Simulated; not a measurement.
## Transmission past a defect: (2,2) C nanotube, B in place of one C

Aim: how much does this defect scatter, and at which energies?

Program: an electronic-structure code. Level of theory: DFT PBE, plane waves, PAW; relaxation of a wire's period, in the first sound run; inputs show where later runs differ. Results are calculated unless marked as measured.

## Step 1: The starting structure

The cell holds 8 atoms: 8 C. Its edges and angles: a = 9.512 Å, b = 9.512 Å, c = 2.460 Å, α = 90.0°, β = 90.0°, γ = 90.0°. Vacuum lies along a and b. The structure's axis is c.

## Step 2: Relaxation of atoms and period

Band widths follow the bond lengths, so the wire is relaxed first. The atoms and the third cell vector are free; the box across stays fixed as vacuum. A Fermi-Dirac smearing is set since the result may be a metal. The pressure printed is a third of the stress's trace over the whole box, vacuum included; only the stress along the axis is relaxed.

Contents of input.yaml:

```yaml
crystal:
  lattice:
    - [9.512, 0.0, 0.0]
    - [0.0, 9.512, 0.0]
    - [0.0, 0.0, 2.4595121467]
  atoms:
    - { symbol: C, position: [0.571278403, 0.623457807, 0.0] }
    - { symbol: C, position: [0.642556795, 0.500000012, 0.0] }
    - { symbol: C, position: [0.376542217, 0.571278403, 0.5] }
    - { symbol: C, position: [0.500000012, 0.642556795, 0.5] }
    - { symbol: C, position: [0.500000012, 0.35744323, 0.5] }
    - { symbol: C, position: [0.623457807, 0.428721621, 0.5] }
    - { symbol: C, position: [0.35744323, 0.500000012, 0.0] }
    - { symbol: C, position: [0.428721621, 0.376542217, 0.0] }
kpoints:
  mp_grid: { grid: [1, 1, 33] }
scf:
  occupations: { method: fermi_dirac, width: 0.05 }
hamiltonian:
  xc: pbe
relax:
  cell: { fix: [a, b, alpha, beta, gamma] }
  max_steps: 60
```

Run with:

```bash
$ dft run input.yaml --threads 4 --pin off --max-ram 16384MiB --backend cpu --events-out ev --progress --plain --runs-dir out
```

Numbers of over 12 decimals in the logs are rounded to 6 here.

The program printed:

```text
Engine: dft, aarch64-unknown-linux-gnu
Pseudopotentials: kind: paw
Pseudopotential: C, paw, valence charge 4, recommended cutoff 420 eV (normal), C.paw
Functional definition: PBE
  parameter kappa = 0.804
  parameter beta = 0.066725
  exchange = pbe_x(kappa = kappa, mu = beta*pi^2/3)
  correlation = pbe_c(beta = beta)
Crystal: 8 atoms, lattice volume = 222.532 Å³
Basis set: ecut = 420 eV, 4313 PW (Γ), exchange–correlation on 128×128×36 points (8 copies of the dense FFT grid, shifted against one another)
Bands: 24, of which v1, the nominal top of the filled ones, is band 16 counted from 1 (15 counted from 0)
Symmetry: 8 space group operations
Space group: P42/m (ITA 84), of the structure as read, at distance tolerance 6.1e-5 Å
k-points: 17 of 33
Non-local potential: C, projectors of the file, l = 0: 2, l = 1: 2, l = 2: 1
PAW form: soft (Blöchl's): semilocal exchange-correlation on the pseudo side does not see the compensation charge
PAW one-centre angular grid: C, 110 points (default); XC on 64 Gauss nodes
Initial density: superposition of atomic densities (neutral atoms: chi_scale 0, normalization atom), corrected by the library's trained network
Initial wavefunctions: pseudopotential atomic-orbital guess
Functional: x = pbe(κ = 0.804, μ = 0.219515), c = pbe(β = 0.066725)
SCF iter   1: F=—  HF=-1997.910842 eV  |F-HF|=—  |Δ(HF+E_count)|=         —  Δρ=7.48e-3  dr2=6.67e-2  ethr=1.77e-3  ⟨swp⟩=8.4  Hψ=2596  notcnv=0  defer=2
preconditioner: auto → LDOS  [metal: Δε(μ)=0.048 eV  Ē_g=13.894 eV  σ=0.050 eV  W_gap=0.23  n_scr=24 (ndim 8)  ℏωp=14.1 eV  f_vac=0.648  D(μ)=4.13/eV (n_scr^D=20)  β→1.0]
SCF iter   2: F=—  HF=-1997.931702 eV  |F-HF|=—  |Δ(HF+E_count)|=   2.09e-2  Δρ=1.84e-3  dr2=6.65e-3  ethr=2.08e-4  ⟨swp⟩=3.9  Hψ=984  notcnv=0  defer=43
SCF iter   3: F=—  HF=-1997.931914 eV  |F-HF|=—  |Δ(HF+E_count)|=   2.12e-4  Δρ=9.83e-4  dr2=4.31e-3  ethr=2.08e-5  ⟨swp⟩=2.3  Hψ=732  notcnv=0  defer=43
SCF iter   4: F=—  HF=-1997.931033 eV  |F-HF|=—  |Δ(HF+E_count)|=   8.81e-4  Δρ=3.49e-4  dr2=3.02e-4  ethr=1.35e-5  ⟨swp⟩=2.2  Hψ=597  notcnv=0  defer=43
SCF iter   5: F=—  HF=-1997.931028 eV  |F-HF|=—  |Δ(HF+E_count)|=   4.78e-6  Δρ=1.18e-4  dr2=5.83e-5  ethr=9.45e-7  ⟨swp⟩=2.5  Hψ=656  notcnv=0  defer=43
SCF iter   6: F=—  HF=-1997.931209 eV  |F-HF|=—  |Δ(HF+E_count)|=   1.81e-4  Δρ=2.31e-5  dr2=2.00e-6  ethr=1.82e-7  ⟨swp⟩=2.4  Hψ=643  notcnv=0  defer=43
SCF iter   7: F=-1997.931209 eV  HF=-1997.931209 eV  |F-HF|=3.84e-8  |Δ(HF+E_count)|=   1.44e-7  Δρ=3.46e-6  dr2=4.25e-8  ethr=3.13e-10  ⟨swp⟩=4.1  Hψ=1907  notcnv=0
SCF 1 converged in 7 iterations: F = -1997.931209 eV  dr2 = 4.25e-8
  greatest PAW one-centre occupation: 0.686 electrons in one spin orbital (limit 2), on the C atom at site 6 (counted from 0), in its partial waves of l = 0
relax step   1: F+E_penalty+E_count = -1997.93120887 eV  Δ(F+E_penalty+E_count) = +0.000e0 eV  max|allowed force component| = 2.184e0 eV/Å  Δτ_max = 0.0000 Å  P = +11.259 GPa  Ω = 222.532 Å³  fix = [a, b, alpha, beta, gamma]  reactions: a +8.410, b +8.410 GPa  (7 SCF iters, dr2 threshold 1.00e-7 eV, accepted)
Crystal: 8 atoms, lattice volume = 228.277 Å³
Basis set: ecut = 420 eV, 4441 PW (Γ), exchange–correlation on 128×128×36 points (8 copies of the dense FFT grid, shifted against one another)
Initial density: handed on by an earlier stage of this run
Initial wavefunctions: those handed on with the density
iter 1 solved again at ethr=1.44e-3 eV; its pass at ethr=3.10e-3 eV (dr2=4.61e-1 eV) is discarded
SCF iter   1: F=—  HF=-1998.874473 eV  |F-HF|=—  |Δ(HF+E_count)|=         —  Δρ=1.24e-2  dr2=4.40e-1  ethr=1.44e-3  ⟨swp⟩=1.2  Hψ=2217  notcnv=0
preconditioner: auto → LDOS  [metal: Δε(μ)=0.015 eV  Ē_g=13.067 eV  σ=0.050 eV  W_gap=0.07  n_scr=24 (ndim 8)  ℏωp=13.9 eV  f_vac=0.646  D(μ)=3.65/eV (n_scr^D=20)  β→1.0]
SCF iter   2: F=—  HF=-1998.802494 eV  |F-HF|=—  |Δ(HF+E_count)|=   7.20e-2  Δρ=8.65e-3  dr2=1.99e-1  ethr=1.38e-3  ⟨swp⟩=2.9  Hψ=801  notcnv=0
SCF iter   3: F=—  HF=-1998.761348 eV  |F-HF|=—  |Δ(HF+E_count)|=   4.11e-2  Δρ=1.80e-3  dr2=1.38e-2  ethr=6.22e-4  ⟨swp⟩=2.5  Hψ=791  notcnv=0  defer=24
SCF iter   4: F=—  HF=-1998.759848 eV  |F-HF|=—  |Δ(HF+E_count)|=   1.50e-3  Δρ=4.96e-4  dr2=1.28e-3  ethr=4.31e-5  ⟨swp⟩=2.1  Hψ=703  notcnv=0  defer=24
SCF iter   5: F=—  HF=-1998.759586 eV  |F-HF|=—  |Δ(HF+E_count)|=   2.62e-4  Δρ=1.01e-4  dr2=5.00e-5  ethr=4.00e-6  ⟨swp⟩=2.2  Hψ=739  notcnv=0  defer=24
SCF iter   6: F=—  HF=-1998.759751 eV  |F-HF|=—  |Δ(HF+E_count)|=   1.65e-4  Δρ=2.24e-5  dr2=1.73e-6  ethr=1.56e-7  ⟨swp⟩=2.1  Hψ=664  notcnv=0  defer=24
SCF iter   7: F=-1998.759752 eV  HF=-1998.759751 eV  |F-HF|=1.27e-7  |Δ(HF+E_count)|=   5.38e-7  Δρ=4.95e-6  dr2=2.54e-8  ethr=2.50e-9  ⟨swp⟩=5.0  Hψ=1521  notcnv=0
SCF 2 converged in 7 iterations: F = -1998.759752 eV  dr2 = 2.54e-8
  greatest PAW one-centre occupation: 0.670 electrons in one spin orbital (limit 2), on the C atom at site 7 (counted from 0), in its partial waves of l = 0
relax step   2: F+E_penalty+E_count = -1998.75975159 eV  Δ(F+E_penalty+E_count) = -8.285e-1 eV  max|allowed force component| = 8.440e-1 eV/Å  Δτ_max = 0.0356 Å  P = +4.146 GPa  Ω = 228.277 Å³  energy of the carried Pulay correction = -5.774e-3 eV  fix = [a, b, alpha, beta, gamma]  reactions: a +2.988, b +2.988 GPa  (7 SCF iters, dr2 threshold 8.00e-7 eV, accepted)
Crystal: 8 atoms, lattice volume = 231.638 Å³
Basis set: ecut = 420 eV, 4537 PW (Γ), exchange–correlation on 128×128×36 points (8 copies of the dense FFT grid, shifted against one another)
iter 1 solved again at ethr=3.68e-4 eV; its pass at ethr=3.10e-3 eV (dr2=1.18e-1 eV) is discarded
SCF iter   1: F=—  HF=-1998.949222 eV  |F-HF|=—  |Δ(HF+E_count)|=         —  Δρ=6.41e-3  dr2=1.14e-1  ethr=3.68e-4  ⟨swp⟩=1.8  Hψ=2060  notcnv=0
preconditioner: auto → LDOS  [metal: Δε(μ)=0.026 eV  Ē_g=12.954 eV  σ=0.050 eV  W_gap=0.13  n_scr=24 (ndim 8)  ℏωp=13.8 eV  f_vac=0.642  D(μ)=4.26/eV (n_scr^D=20)  β→1.0]
SCF iter   2: F=—  HF=-1998.931479 eV  |F-HF|=—  |Δ(HF+E_count)|=   1.77e-2  Δρ=4.67e-3  dr2=5.98e-2  ethr=3.55e-4  ⟨swp⟩=3.2  Hψ=839  notcnv=0
SCF iter   3: F=—  HF=-1998.919718 eV  |F-HF|=—  |Δ(HF+E_count)|=   1.18e-2  Δρ=9.62e-4  dr2=3.87e-3  ethr=1.87e-4  ⟨swp⟩=2.3  Hψ=740  notcnv=0
SCF iter   4: F=—  HF=-1998.919312 eV  |F-HF|=—  |Δ(HF+E_count)|=   4.06e-4  Δρ=2.79e-4  dr2=3.76e-4  ethr=1.21e-5  ⟨swp⟩=2.1  Hψ=757  notcnv=0
SCF iter   5: F=—  HF=-1998.919459 eV  |F-HF|=—  |Δ(HF+E_count)|=   1.47e-4  Δρ=5.98e-5  dr2=2.07e-5  ethr=1.17e-6  ⟨swp⟩=2.3  Hψ=824  notcnv=0  defer=1
[...]
relax step  22: F+E_penalty+E_count = -1998.93722874 eV  Δ(F+E_penalty+E_count) = -3.519e-4 eV  max|allowed force component| = 9.853e-3 eV/Å  Δτ_max = 0.0256 Å  P = -0.024 GPa  Ω = 233.337 Å³  energy of the carried Pulay correction = -1.074e-2 eV  fix = [a, b, alpha, beta, gamma]  reactions: a -0.048, b -0.048 GPa  (9 SCF iters, accepted)
relax step  23: F+E_penalty+E_count = -1998.93642936 eV  Δ(F+E_penalty+E_count) = +7.994e-4 eV  max|allowed force component| = 8.356e-2 eV/Å  Δτ_max = 0.0982 Å  P = -0.406 GPa  Ω = 233.370 Å³  energy of the carried Pulay correction = -1.077e-2 eV  fix = [a, b, alpha, beta, gamma]  (10 SCF iters, rejected (line search))
relax step  24: F+E_penalty+E_count = -1998.93747150 eV  Δ(F+E_penalty+E_count) = -2.428e-4 eV  max|allowed force component| = 7.424e-3 eV/Å  Δτ_max = 0.0222 Å  P = -0.031 GPa  Ω = 233.354 Å³  energy of the carried Pulay correction = -1.076e-2 eV  fix = [a, b, alpha, beta, gamma]  reactions: a -0.051, b -0.051 GPa  (9 SCF iters, accepted)
relax step  25: F+E_penalty+E_count = -1998.95515446 eV  Δ(F+E_penalty+E_count) = -1.768e-2 eV  max|allowed force component| = 5.077e-3 eV/Å  Δτ_max = 0.0000 Å  P = +0.091 GPa  Ω = 233.354 Å³  fix = [a, b, alpha, beta, gamma]  reactions: a +0.023, b +0.023 GPa  stress off target by 2.26e-1 GPa on what of the cell is left free  SCF on the basis re-selected at this cell (its energy is not comparable with the rows above)  (6 SCF iters)
relax step  26: F+E_penalty+E_count = -1998.95520840 eV  Δ(F+E_penalty+E_count) = -5.393e-5 eV  max|allowed force component| = 3.632e-2 eV/Å  Δτ_max = 0.0489 Å  P = -0.133 GPa  Ω = 233.712 Å³  energy of the carried Pulay correction = -3.986e-4 eV  fix = [a, b, alpha, beta, gamma]  reactions: a -0.123, b -0.123 GPa  (7 SCF iters, dr2 threshold 1.28e-7 eV, accepted)
relax step  27: F+E_penalty+E_count = -1998.95553940 eV  Δ(F+E_penalty+E_count) = -3.310e-4 eV  max|allowed force component| = 1.278e-2 eV/Å  Δτ_max = 0.0122 Å  P = -0.042 GPa  Ω = 233.665 Å³  energy of the carried Pulay correction = -3.461e-4 eV  fix = [a, b, alpha, beta, gamma]  reactions: a -0.039, b -0.039 GPa  (6 SCF iters, dr2 threshold 8.25e-8 eV, accepted)
relax step  28: F+E_penalty+E_count = -1998.95442861 eV  Δ(F+E_penalty+E_count) = +1.111e-3 eV  max|allowed force component| = 9.567e-2 eV/Å  Δτ_max = 0.0890 Å  P = -0.302 GPa  Ω = 233.385 Å³  energy of the carried Pulay correction = -3.394e-5 eV  fix = [a, b, alpha, beta, gamma]  (8 SCF iters, dr2 threshold 1.02e-8 eV, rejected (line search))
relax step  29: F+E_penalty+E_count = -1998.95565993 eV  Δ(F+E_penalty+E_count) = -1.205e-4 eV  max|allowed force component| = 1.685e-2 eV/Å  Δτ_max = 0.0261 Å  P = +0.020 GPa  Ω = 233.704 Å³  energy of the carried Pulay correction = -3.895e-4 eV  fix = [a, b, alpha, beta, gamma]  reactions: a +0.037, b +0.037 GPa  (9 SCF iters, accepted)
relax step  30: F+E_penalty+E_count = -1998.95596289 eV  Δ(F+E_penalty+E_count) = -3.030e-4 eV  max|allowed force component| = 2.849e-3 eV/Å  Δτ_max = 0.0345 Å  P = +0.009 GPa  Ω = 233.611 Å³  energy of the carried Pulay correction = -2.853e-4 eV  fix = [a, b, alpha, beta, gamma]  reactions: a +0.000, b +0.000 GPa  (7 SCF iters, dr2 threshold 1.77e-8 eV, accepted)
iter 1 solved again at ethr=1.56e-7 eV; its pass at ethr=3.10e-3 eV (dr2=5.01e-5 eV) is discarded
SCF iter   1: F=—  HF=-1998.956017 eV  |F-HF|=—  |Δ(HF+E_count)|=         —  Δρ=4.54e-6  dr2=1.21e-8  ethr=1.56e-7  ⟨swp⟩=3.7  Hψ=3730  notcnv=0
eigensolver tolerance schedule: the retry pair's looser diagonalisation over-reported the residual by 4133.79 of it (diagonalisation noise at 0.26 of the residual, at the tolerance the schedule requests for it); recorded, not acted on — ethr = c·dr2/N_el stays at c = 1.0e-1
preconditioner: auto → LDOS  [metal: Δε(μ)=0.025 eV  Ē_g=13.027 eV  σ=0.050 eV  W_gap=0.12  n_scr=24 (ndim 8)  ℏωp=13.7 eV  f_vac=0.641  D(μ)=3.49/eV (n_scr^D=20)  β→1.0]
SCF iter   2: F=—  HF=-1998.956133 eV  |F-HF|=—  |Δ(HF+E_count)|=   1.16e-4  Δρ=1.04e-6  dr2=7.00e-10  ethr=3.78e-11  ⟨swp⟩=3.5  Hψ=993  notcnv=0
SCF iter   3: F=—  HF=-1998.956133 eV  |F-HF|=—  |Δ(HF+E_count)|=   2.79e-9  Δρ=2.49e-7  dr2=1.24e-10  ethr=1.00e-12  ⟨swp⟩=5.8  Hψ=1625  notcnv=0
SCF iter   4: F=-1998.956133 eV  HF=-1998.956133 eV  |F-HF|=7.64e-11  |Δ(HF+E_count)|=  7.50e-12  Δρ=1.19e-7  dr2=3.60e-11  ethr=1.00e-12  ⟨swp⟩=5.0  Hψ=1488  notcnv=0
SCF 31 converged in 4 iterations: F = -1998.956133 eV  dr2 = 3.60e-11
relax step  31: F+E_penalty+E_count = -1998.95613286 eV  Δ(F+E_penalty+E_count) = -1.700e-4 eV  max|allowed force component| = 2.880e-3 eV/Å  Δτ_max = 0.0000 Å  P = +0.007 GPa  Ω = 233.611 Å³  fix = [a, b, alpha, beta, gamma]  reactions: a -0.003, b -0.003 GPa  stress off target by 2.74e-2 GPa on what of the cell is left free  SCF on the basis re-selected at this cell (its energy is not comparable with the rows above)  (4 SCF iters)
basis re-selected at this cell: Δ(F+E_penalty+E_count) = -1.700e-4 eV, ΔP = -0.002 GPa vs the last step (what re-selecting the basis moved, of the pressure what is left beyond the Pulay correction that the steps carried, after the strain that the cell walked since its last selection, with what the two solves' SCF thresholds leave and, on support functions, any second-order correction that the steps lacked; it is no m [...]
SCF converged after 4 iterations
Free energy (F): -1998.956133 eV
Harris-Foulkes:  -1998.956133 eV  (|F-HF|=7.64e-11)
Internal energy: -1998.929282 eV  (E = F + TS)
E sigma→0 (E₀):  -1998.942708 eV
Entropy (-TS):   -0.026850 eV (-3.356 meV/atom)
Fermi energy:    -0.936502 eV
--- Per-component energies (eV) ---
  E_band       = -319.326865
  E_kinetic    = 720.581523
  E_local      = -6283.848530  (includes V_loc(G=0)·N_el)
  E_nonlocal   = 216.844475
  E_hartree    = 2775.367244
  E_xc         = -380.337876
  E_vxc        = -470.721953  (∫ρ·V_xc dr)
  E_paw        = -793.541717  (= ΣΔE_a)
  E_vpaw       = -52.916806  (= ΣTr[D̂ρ^β])
  E_aug_tail   = 0.000062  (compensation charges beyond the density's cutoff)
  E_ewald      = 1746.005538
  E_smearing   = -0.026850  (= −TS)
  E_closure    = 0.000000  (closes the sum)
  Σ components = -1998.956133   (vs F -1998.956133, Δ=0.00e0)
--- Forces (eV/Å), atoms counted from 1 ---
  atom   1  C      0.00276907     0.00024306    -0.00000000
  atom   2  C     -0.00288012     0.00168852     0.00000000
  atom   3  C     -0.00024306     0.00276907     0.00000000
  atom   4  C     -0.00168852    -0.00288012     0.00000000
  atom   5  C      0.00168852     0.00288012    -0.00000000
  atom   6  C      0.00024306    -0.00276907    -0.00000000
  atom   7  C      0.00288012    -0.00168852    -0.00000000
  atom   8  C     -0.00276907    -0.00024306     0.00000000
  max |Σ_I F_I| component: 4.34e-19 eV/Å
--- Stress (GPa, compression-positive) ---
       -0.002817      -0.000000       0.000000
        0.000000      -0.002817      -0.000000
        0.000000      -0.000000       0.027391
  P = ⅓ Tr σ = 0.0073 GPa (0.073 kbar)
--- Relaxed structure (29 steps of the walk, 24 accepted, 2 SCFs on fresh bases) ---
  F+E_penalty+E_count = -1998.95613286 eV   max|allowed force component| = 2.880e-3 eV/Å   (the final SCF, on the basis selected at the relaxed cell)
  cell:  # Å, volume = 233.6109 Å³
    - [9.512, 0, 0.0]
    - [0, 9.512, 0.0]
    - [0.0, 0.0, 2.581959]
  atoms:
    - { symbol: C, position: [0.620405, 0.586106, 0.0] }
    - { symbol: C, position: [0.636093, 0.441334, 0.0] }
    - { symbol: C, position: [0.413894, 0.620405, 0.500000] }
    - { symbol: C, position: [0.558666, 0.636093, 0.500000] }
    - { symbol: C, position: [0.441334, 0.363907, 0.500000] }
    - { symbol: C, position: [0.586106, 0.379595, 0.500000] }
    - { symbol: C, position: [0.363907, 0.558666, 0.0] }
    - { symbol: C, position: [0.379595, 0.413894, 0.0] }
```

Wall time 34 s (4 threads of Arm Neoverse V2, shared host); peak memory 0.53 GiB; 2.1 min of CPU time.

Step by step (22 of 31):

```csv
step,energy less that of the first step (eV),largest force component (eV/Å),pressure (GPa),volume (Å³)
1,0.0000,2.1842,11.26,222.53
2,-0.8285,0.8440,4.15,228.28
4,-0.9964,0.1179,-0.14,232.73
5,-0.9963,0.0971,-0.10,234.06
7,-0.9994,0.0230,0.01,233.32
8,-1.0000,0.0106,-0.03,233.34
10,-1.0008,0.0348,0.09,233.18
11,-1.0002,0.1171,-0.47,233.32
12,-1.0014,0.0141,-0.03,233.43
14,-1.0022,0.0796,-0.32,233.44
15,-1.0030,0.0351,-0.14,233.33
17,-1.0045,0.0470,-0.18,233.32
18,-1.0049,0.0615,-0.19,233.36
20,-1.0057,0.0036,-0.04,233.37
21,-1.0048,0.1030,-0.41,233.34
22,-1.0060,0.0099,-0.02,233.34
24,-1.0063,0.0074,-0.03,233.35
25*,-1.0239,0.0051,0.09,233.35
27,-1.0243,0.0128,-0.04,233.67
28,-1.0232,0.0957,-0.30,233.38
30,-1.0248,0.0028,0.01,233.61
31*,-1.0249,0.0029,0.01,233.61
```

Relaxation steps marked * repeat the geometry before them on a plane-wave basis chosen anew for their cell, so energy and pressure can jump there. Other such steps can lie between the rows shown. Relaxation steps 9, 11, 21, 23, 28 were tried and not accepted.

Forces are held to the 8 operations that the run works with; a distortion that breaks them can't arise in this run.

```csv
cell as run,before,after,change
c (Å),2.460,2.582,+5.0 %
```

The atoms that moved most (Å, along periodic axes as changes of fractional coordinates times the final cell, across vacuum about the mean position):

| atom | dx | dy | dz | length |
| --- | --- | --- | --- | --- |
| C3 | 0.355 | 0.467 | 0.000 | 0.587 |
| C1 | 0.467 | -0.355 | 0.000 | 0.587 |
| C8 | -0.467 | 0.355 | 0.000 | 0.587 |
| C6 | -0.355 | -0.467 | 0.000 | 0.587 |
| C4 | 0.558 | -0.061 | 0.000 | 0.561 |
| C7 | 0.061 | 0.558 | 0.000 | 0.561 |
| C2 | -0.061 | -0.558 | 0.000 | 0.561 |
| C5 | -0.558 | 0.061 | 0.000 | 0.561 |

Final coordinates:

```cif
data_structure
_symmetry_space_group_name_H-M 'P 1'
_symmetry_Int_Tables_number 1
_cell_length_a 9.5120
_cell_length_b 9.5120
_cell_length_c 2.5820
_cell_angle_alpha 90.000
_cell_angle_beta 90.000
_cell_angle_gamma 90.000
_cell_volume 233.61
loop_
_atom_site_label
_atom_site_type_symbol
_atom_site_fract_x
_atom_site_fract_y
_atom_site_fract_z
_atom_site_occupancy
C1 C 0.62041 0.58611 0.00000 1
C2 C 0.63609 0.44133 0.00000 1
C3 C 0.41389 0.62041 0.50000 1
C4 C 0.55867 0.63609 0.50000 1
C5 C 0.44133 0.36391 0.50000 1
C6 C 0.58611 0.37959 0.50000 1
C7 C 0.36391 0.55867 0.00000 1
C8 C 0.37959 0.41389 0.00000 1
```

Numbers from this step:

| Quantity | Value |
| --- | --- |
| energy at zero smearing | -1998.9427 eV |
| cell length along the wire | 2.582 Å |

The cell's length comes to 2.582 Å with spin left out.

(Continued in part 2 of 4.)

[Logs are printed without paths, hosts, clocks, repeated set-up lines and the standing remarks that a program may print on its own settings, such as how far it seeks lower states.]

[Hosts, paths, dates, database ids (printed as entryN), source tags and the programs' standing remarks are cut or masked in the printed files.]
